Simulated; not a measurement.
# Metal on semiconductor: SiC/MoS2/Zr, part 5 of 5

Is SiC/MoS2/Zr a contact for electrons or for holes? The semiconductor is SiC zinc blende(111), undoped, with its far face capped by hydrogen, and the metal is Zr hcp(0001), with MoS2 3R layers between them (two layers in the relaxed core). After relaxation the nearest pair at the metal is Zr–S at 2.61 Å, along the normal. The common net has a side of 3.097 Å, which strains the semiconductor by +0.0 %, the layer between by -2.3 % and the metal by -4.1 %, against typed lattice constants near PBE's. The first steps treat the bulk crystals alone.

PBE+D3(BJ) DFT, plane waves, PAW files (the session's first sound run).

So far. Step 6 (T(E) from the semiconductor into the metal, atomic …): The semiconductor's channels close between -1.30 and +0.05 eV. In the worse lead the potential repeats within 43 meV, which the program flags as too much for a lead, so a field runs through the lead, as a polar stacking gives, or the lead is short. Step 7 (The contact's transmission, atomic planes in the …): The semiconductor's channels close between -1.30 and +0.05 eV.

## (9) The first cell with another functional, cutoff 500 eV

This step: r2SCAN DFT, plane waves, PAW files; ballistic transmission by layer matching between semi-infinite leads.

System of this step: SiC/MoS2/Zr. The cell holds 36 atoms: 10 C, 10 Si, 2 S, 1 Mo, 12 Zr and 1 H. Its edges and angles: a = 3.097 Å, b = 3.097 Å, c = 89.234 Å, α = 90.0°, β = 90.0°, γ = 120.0°. Regions: left electrode, 20 atoms (10 C and 10 Si); barrier, 3 atoms (2 S and 1 Mo); right electrode, 12 atoms (12 Zr). Vacuum lies along c.

r2SCAN opens the gap somewhat, so the first cell is run again with it to see how the barriers share the change.

File input.yaml:

```yaml
crystal:
  lattice:
    - [3.097, 0.0, 0.0]
    - [-1.5485, 2.6820806755, 0.0]
    - [0.0, 0.0, 89.2338591545]
  atoms:
    - { symbol: C, position: [0.66666667, 0.33333333, 0.1692182782] }
    - { symbol: Si, position: [0.0, 0.0, 0.1761957689] }
    - { symbol: C, position: [0.0, 0.0, 0.1973169875] }
    - { symbol: Si, position: [0.33333333, 0.66666667, 0.2042944782] }
    - { symbol: C, position: [0.33333333, 0.66666667, 0.2254156967] }
    - { symbol: Si, position: [0.66666667, 0.33333333, 0.2323931875] }
    - { symbol: C, position: [0.66666667, 0.33333333, 0.253514406] }
    - { symbol: Si, position: [0.0, 0.0, 0.2604918968] }
    - { symbol: C, position: [0.0, 0.0, 0.2816131153] }
    - { symbol: Si, position: [0.33333333, 0.66666667, 0.2885906061] }
    - { symbol: C, position: [0.33333333, 0.66666667, 0.3097118246] }
    - { symbol: Si, position: [0.66666667, 0.33333333, 0.3166893154] }
    - { symbol: C, position: [0.66666667, 0.33333333, 0.3378105339] }
    - { symbol: Si, position: [0.0, 0.0, 0.3447880247] }
    - { symbol: C, position: [0.0, 0.0, 0.3659092432] }
    - { symbol: Si, position: [0.33333333, 0.66666667, 0.372886734] }
    - { symbol: C, position: [0.33333333, 0.66666667, 0.3940079525] }
    - { symbol: Si, position: [0.66666667, 0.33333333, 0.4009854433] }
    - { symbol: C, position: [0.66666667, 0.33333333, 0.4223860336] }
    - { symbol: Si, position: [0.0, 0.0, 0.4288068343] }
    - { symbol: S, position: [0.0, 0.0, 0.453719718] }
    - { symbol: Mo, position: [0.66666667, 0.33333333, 0.4722803577] }
    - { symbol: S, position: [0.0, 0.0, 0.4904330718] }
    - { symbol: Zr, position: [0.0, 0.0, 0.5196715482] }
    - { symbol: Zr, position: [0.66666667, 0.33333333, 0.5488178723] }
    - { symbol: Zr, position: [0.0, 0.0, 0.5785072817] }
    - { symbol: Zr, position: [0.66666667, 0.33333333, 0.6079074594] }
    - { symbol: Zr, position: [0.0, 0.0, 0.6373076372] }
    - { symbol: Zr, position: [0.66666667, 0.33333333, 0.6667078149] }
    - { symbol: Zr, position: [0.0, 0.0, 0.6961079926] }
    - { symbol: Zr, position: [0.66666667, 0.33333333, 0.7255081703] }
    - { symbol: Zr, position: [0.0, 0.0, 0.754908348] }
    - { symbol: Zr, position: [0.66666667, 0.33333333, 0.7843085257] }
    - { symbol: Zr, position: [0.0, 0.0, 0.8137087035] }
    - { symbol: Zr, position: [0.66666667, 0.33333333, 0.8431088812] }
    - { symbol: H, position: [0.66666667, 0.33333333, 0.1568911188] }
kpoints:
  mp_grid: { grid: [12, 12, 1] }
scf:
  occupations: { method: fermi_dirac, width: 0.1 }
  max_iter: 150
hamiltonian:
  xc: r2scan
efield:
  axis: 3
  dipole_correction: true
output:
  transmission:
    kmesh: [18, 18]
    e_range: [-2.5, 2.5]
    de: 0.05
    leads: [[8, 10], [29, 31]]
  dos: { projected: true, e_range: [-6, 5], de: 0.05 }
  write_potential: true
  write_density: true
  volumetric_format: npy
```

Run with:

```console
$ dft run input.yaml --threads 4 --pin off --max-ram 12288MiB --backend cpu --events-out ev --progress --plain --runs-dir out
```

Numbers of over 12 decimals in the logs are rounded to 6 here.

Log:

```text
[...]
Crystal: 36 atoms, lattice volume = 741.212 Å³
Basis set: ecut = 500 eV, 18913 PW (Γ), exchange–correlation on 96×96×2700 points (64 copies of the dense FFT grid, shifted against one another)
Bands: 162, of which v1, the nominal top of the filled ones, is band 126 counted from 1 (125 counted from 0)
Symmetry: 6 space group operations
[...]
k-points: 19 of 144 (time reversal used)
[...]
SCF iter   1: F=—  HF=-66048.855917 eV  |F-HF|=—  |Δ(HF+E_count)|=         —  Δρ=1.25e-2  dr2=3.04e2  dr2_τ=2.12e0  ethr=1.77e-3  p=-0.073 e·Å  D=-1.78e-2 V/Å  ΔV_dip=1.59 eV  dr2_dipole=9.84e1  V_vac-E_F(+/−)=4.48/2.89 eV  ⟨swp⟩=12.3  Hψ=16821  notcnv=0  defer=28
[...]
SCF iter  31: F=-66048.859946 eV  HF=-66048.859946 eV  |F-HF|=7.62e-8  |Δ(HF+E_count)|=   2.58e-9  Δρ=5.77e-7  dr2=7.70e-8  dr2_τ=2.45e-10  ethr=2.15e-12  p=-0.075 e·Å  D=-1.83e-2 V/Å  ΔV_dip=1.63 eV  dr2_dipole=3.57e-10  V_vac-E_F(+/−)=4.36/2.73 eV  ⟨swp⟩=1.0  Hψ=7220  notcnv=0
SCF 1 converged in 31 iterations: F = -66048.859946 eV  dr2 = 7.70e-8
[...]
transmission: 250 of 2442 steps passed
transmission: 490 of 2442 steps passed
[...]
transmission: 2442 of 2442 steps passed
[...]
SCF converged after 31 iterations
an eigenvalue changed by more than its tolerance at an iteration that met the thresholds in force, so the SCF went on 2 times, its first undamped step at iteration 22: the last check found none over its tolerance
Free energy (F): -66048.859946 eV
[...]
Internal energy: -66048.349934 eV  (E = F + TS)
E sigma→0 (E₀):  -66048.604940 eV
Entropy (-TS):   -0.510012 eV (-14.167 meV/atom)
Fermi energy:    8.351345 eV
Dipole field:    D = -0.018255 V/Å  (p = -0.074774 e·Å, saw-weighted, corrected)
Work function:   Φ+ = 4.3629 eV   Φ− = 2.7339 eV
[...]
--- Band table (eV; the first three rows and the last of 19) ---
  k-point 0: bands = [... 122 lower, 8.9366, 8.9562, 9.0611, 9.0611, 9.1232, 9.4218, 9.4218, 9.4251, ... 32 higher]
  k-point 1: bands = [... 122 lower, 8.7768, 8.7882, 8.8018, 8.8215, 9.0425, 9.1519, 9.1620, 9.2200, ... 32 higher]
  k-point 2: bands = [... 122 lower, 8.3243, 8.3592, 8.4418, 8.5327, 8.5900, 8.6901, 8.8253, 8.8984, ... 32 higher]
  k-point 18: bands = [... 122 lower, 7.6277, 7.6596, 7.8747, 8.3678, 8.3736, 8.3932, 8.3976, 8.4448, ... 32 higher]
--- Transmission ---
  basis      : 85 plane waves across, 66 finite elements along
  points     : 37, standing for a mesh of 18 x 18
[...]
channels       : 0.000000e0 a spin
[...]
slowest decay  : 0.0342 /Å at (0.5000, 0.0000)
[...]
channels       : 6.450617e-1 a spin
[...]
slowest decay  : 0.0161 /Å at (0.4444, 0.0000)
  junction   : crystal 0 to crystal 1, 26.38 to 60.11 Å
    transmission   : 0.000000e0 a spin
[...]
```

It took 7.2 min on 4 threads of Intel Xeon Platinum 8559C (Emerald Rapids), shared host; peak memory 6.3 GiB.

This step gave:

* free energy: -66048.8599 eV
* Fermi energy: 8.351 eV
* channels of the upper lead: 0.6451
* potential step in the upper lead: 24.3 meV
* work function, upper face: 4.363 eV
* work function, lower face: 2.734 eV
* dipole moment: -0.07477 e·Å
* dipole field: -0.01825 V/Å

One spin. Table of transmission, zone mean by energy, zero at the Fermi level:

| energy (eV) | transmission, zone mean |
| --- | --- |
| -2.400 | 1.9e-4 |
| -2.200 | 7.8e-5 |
| -2.000 | 3.4e-5 |
| -1.800 | 0 |
| -1.600 | 0 |
| -1.400 | 0 |
| -1.200 | 0 |
| -1.000 | 0 |
| -0.800 | 0 |
| -0.600 | 0 |
| -0.400 | 0 |
| -0.200 | 0 |
| 0.000 | 0 |
| 0.200 | 0 |
| 0.400 | 0 |
| 0.600 | 0 |
| 0.800 | 0.0395 |
| 1.000 | 0.0880 |
| 1.200 | 0.104 |
| 1.250 | 0.127 |
| 1.400 | 0.0922 |
| 1.600 | 0.0947 |
| 1.800 | 0.142 |
| 2.000 | 0.165 |
| 2.200 | 0.315 |
| 2.400 | 0.249 |

One spin. Open channels, zone mean against energy, zero at the Fermi level:

| energy (eV) | lower lead | upper lead |
| --- | --- | --- |
| -2.400 | 0.620 | 0.917 |
| -2.200 | 0.435 | 0.830 |
| -2.000 | 0.287 | 0.645 |
| -1.800 | 0.139 | 0.664 |
| -1.600 | 0 | 0.645 |
| -1.400 | 0 | 0.769 |
| -1.200 | 0 | 1.09 |
| -1.000 | 0 | 1.38 |
| -0.800 | 0 | 1.42 |
| -0.600 | 0 | 1.08 |
| -0.400 | 0 | 0.713 |
| -0.200 | 0 | 0.627 |
| 0.000 | 0 | 0.645 |
| 0.200 | 0.0278 | 1.26 |
| 0.400 | 0.0648 | 1.17 |
| 0.600 | 0.120 | 1.30 |
| 0.800 | 0.176 | 1.18 |
| 1.000 | 0.213 | 1.12 |
| 1.200 | 0.306 | 0.969 |
| 1.400 | 0.306 | 0.877 |
| 1.600 | 0.343 | 0.997 |
| 1.800 | 0.472 | 1.06 |
| 2.000 | 0.528 | 1.27 |
| 2.200 | 0.602 | 1.15 |
| 2.400 | 0.639 | 1.11 |

Projected DOS an atom over height of the atomic layer and energy from the Fermi level. Layers: H C Si C Si C Si C Si C Si C Si C Si C Si C Si C Si S Mo S Zr Zr Zr Zr Zr Zr Zr Zr Zr Zr Zr Zr; projections on atoms miss part of the total, and the computed bands can run out at the top of the range; a column is the mean of 3 neighbouring layers, the last of those left over.

Values in states/eV, 22 rows by 12 columns, each cell a mean:
```
0.09 0.13 0.16 0.10 0.13 0.13 0.20 0.28 0.65 0.69 0.69 0.90
0.04 0.09 0.11 0.12 0.13 0.12 0.20 0.59 0.97 0.96 0.95 1.13
0.03 0.08 0.08 0.06 0.09 0.13 0.24 0.85 1.27 1.29 1.30 1.20
0.02 0.07 0.08 0.08 0.08 0.07 0.14 0.76 1.09 1.18 1.17 1.00
0.01 0.04 0.04 0.03 0.05 0.06 0.15 0.89 1.45 1.39 1.42 1.50
0.00 0.02 0.04 0.04 0.04 0.04 0.15 0.97 1.47 1.44 1.39 1.45
0.00 0.00 0.01 0.01 0.02 0.04 0.15 0.49 1.23 1.18 1.23 1.36
0.00 0.00 0.00 0.00 0.01 0.03 0.12 0.42 0.83 0.59 0.58 1.04
0.00 0.00 0.00 0.00 0.00 0.00 0.02 0.22 1.19 1.29 1.29 1.20
0.00 0.00 0.00 0.00 0.00 0.00 0.01 0.14 1.30 1.30 1.29 1.42
0.00 0.00 0.00 0.00 0.00 0.00 0.00 0.03 1.03 1.11 1.11 1.04
0.11 0.12 0.07 0.11 0.03 0.02 0.00 0.11 0.90 0.86 0.86 0.86
0.18 0.27 0.20 0.31 0.15 0.10 0.01 0.29 1.29 1.30 1.29 1.25
0.24 0.45 0.29 0.43 0.27 0.29 0.06 0.83 1.19 1.15 1.16 1.15
0.28 0.56 0.40 0.54 0.34 0.39 0.09 0.54 0.72 0.96 0.96 0.77
0.34 0.65 0.40 0.60 0.45 0.57 0.15 0.74 0.35 0.44 0.44 0.35
0.30 0.56 0.40 0.57 0.41 0.62 0.26 0.68 0.19 0.22 0.23 0.19
0.34 0.60 0.46 0.57 0.43 0.61 0.36 0.63 0.15 0.16 0.15 0.15
0.31 0.61 0.49 0.59 0.48 0.60 0.42 0.80 0.10 0.11 0.12 0.09
0.30 0.58 0.45 0.56 0.46 0.56 0.43 0.71 0.09 0.08 0.08 0.08
0.31 0.48 0.36 0.46 0.40 0.54 0.52 0.68 0.09 0.08 0.07 0.07
0.32 0.37 0.33 0.40 0.34 0.45 0.48 0.78 0.07 0.05 0.05 0.02
```
Columns: height of the atomic layer (Å) from 14.9 to 72.6 (not evenly spaced); rows upwards: energy from the Fermi level (eV) from -6 to 2.7.

The semiconductor's channels close between -1.65 and +0.05 eV. In the worse lead the potential repeats within 43 meV, which the program flags as too much for a lead, so a field runs through the lead, as a polar stacking gives, or the lead is short.

## (10) A repeat with changed settings

This step: r2SCAN DFT, plane waves, PAW files; ballistic transmission by layer matching between semi-infinite leads; changed: total_charge = 1, accuracy = "high", hamiltonian.xc = "r2scan".

This run repeats an earlier one, its twin (the mis run, 3 atomic planes between the electrodes), with three settings changed (hamiltonian.xc, total_charge, accuracy; files written aside). It is meant to test how much rests on the functional, what a charged cell does and how the run responds. Where the input is shown as a difference, that is against the step before, not the twin.

Edit input.yaml of step 9 so:

```diff
@@ -62 +62,3 @@
   volumetric_format: npy
+total_charge: 1
+accuracy: high
```

Log:

```text
Error: efield: with total_charge ≠ 0 without external_charges — the saw-weighted dipole of a charged cell depends on the ramp position (the isolated-slab reference a dipole correction restores does not exist for a charged slab), so the field energy is ill-defined under the jellium convention; neutralise the cell or drop the efield: block, which crystal.periodic lets a charged slab do
```

Elapsed: 0.02 s, on 4 threads; peak memory 0.039 GiB.

The program refused the input before any cycle.

The program's message: “Error: efield: with total_charge ≠ 0 without external_charges — the saw-weighted dipole of a charged cell depends on the ramp position (the isolated-slab reference a dipole correction restores does no …”

## (11) What came out

```json
{
 "valence edge of the semiconductor lead against the Fermi level, 3 planes": "-1.35 eV",
 "conduction edge of the semiconductor lead against the Fermi level, 3 planes": "+0.05 eV",
 "valence edge of the semiconductor lead against the Fermi level, 6 planes": "-1.30 eV",
 "conduction edge of the semiconductor lead against the Fermi level, 6 planes": "+0.05 eV",
 "valence edge of the semiconductor lead against the Fermi level, 9 planes": "-1.30 eV",
 "conduction edge of the semiconductor lead against the Fermi level, 9 planes": "+0.05 eV",
 "valence edge of the semiconductor lead against the Fermi level, r2SCAN": "-1.65 eV",
 "conduction edge of the semiconductor lead against the Fermi level, r2SCAN": "+0.05 eV"
}
```

The metal's Fermi level lies in the gap of the semiconductor, 0.05 eV under the first conduction channel and 1.35 eV over the last valence one, as read in the lead, away from the contact; bands can bend on the way there. The edges are read from the typed mesh and energy grid, to 0.05 eV at best; the semiconductor's potential still steps by 44 meV a period, so they depend on where the lead is cut. Adding 6 atomic planes to the layer under the metal moves the conduction edge by +0.00 eV, about one grid step or less. r2SCAN moves the edges to -1.65 and +0.05 eV, 1.70 eV apart on the grid against 1.40 eV. The semiconductor is undoped and only a few nanometres thick, with its far face capped by hydrogen. A semilocal functional narrows gaps, and the two barriers add up to the gap, so their sum is too small. No spin-orbit coupling, phonons, disorder or image charges enter; the interfaces are ordered, one cell wide and lattice-matched by strain. Semilocal gaps are too small, which can bring a band edge of the barrier nearer to the Fermi level than it is.

[Logs are printed without paths, hosts, clocks, repeated set-up lines and the standing remarks that a program may print on its own settings, such as how far it seeks lower states.]

[Hosts, paths, dates, database ids (printed as entryN), source tags and the programs' standing remarks are cut or masked in the printed files.]
